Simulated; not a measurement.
```
! title: BeMoS3 (built on the sites of a database entry of BaMoO3): phonons and vibrational spectra
! method: DFT PBEsol, scalar-relativistic, plane waves, PAW
! program: unnamed code
! settings of one run: cutoff 420 eV, 6×6×6 k-mesh, 2×2×2 q-mesh, Methfessel-Paxton occupations, smearing width 0.15 eV
! cost: 5 runs, 52 s in all on 8 threads of Intel Xeon Platinum 8559C (Emerald Rapids), shared host (the runs of this entry)
! notes: The structure was built from a prototype and need not be the compound’s stable phase. The program’s warnings: vibrations at or below zero. With no gap, or one that is small against the smearing, the frequencies hang on the k mesh and the smearing, most of all near Kohn anomalies. The starting cell was built on a prototype and not taken from a measurement, so the phase need not exist. These are harmonic frequencies at zero temperature: anharmonic shifts, linewidths and thermal expansion are left out.
! space group after relaxation (within 0.01 Å): Pm-3m
! volume per atom: 19.7 Å³
! electronic character: no gap on this mesh
! highest optical mode at the zone centre (no LO-TO term): 385 cm⁻¹
! lowest optical zone-centre mode: -283 cm⁻¹
! lowest mode on the q mesh (acoustic modes at Γ apart): -291 cm⁻¹
! highest frequency on the path or at a solved wavevector: 522 cm⁻¹
! imaginary modes on the 2×2×2 q mesh: yes
CELL_PARAMETERS angstrom
4.62069 0.00000 0.00000
0.00000 4.62069 0.00000
0.00000 0.00000 4.62069
ATOMIC_POSITIONS crystal
Be 0.50000 0.50000 0.50000
Mo 0.00000 0.00000 0.00000
S 0.00000 0.50000 0.00000
S 0.00000 0.00000 0.50000
S 0.50000 0.00000 0.00000
```

[Logs are printed without paths, hosts, clocks, repeated set-up lines and the standing remarks that a program may print on its own settings, such as how far it seeks lower states.]

[Hosts, paths, dates, database ids (printed as entryN), source tags and the programs' standing remarks are cut or masked in the printed files.]
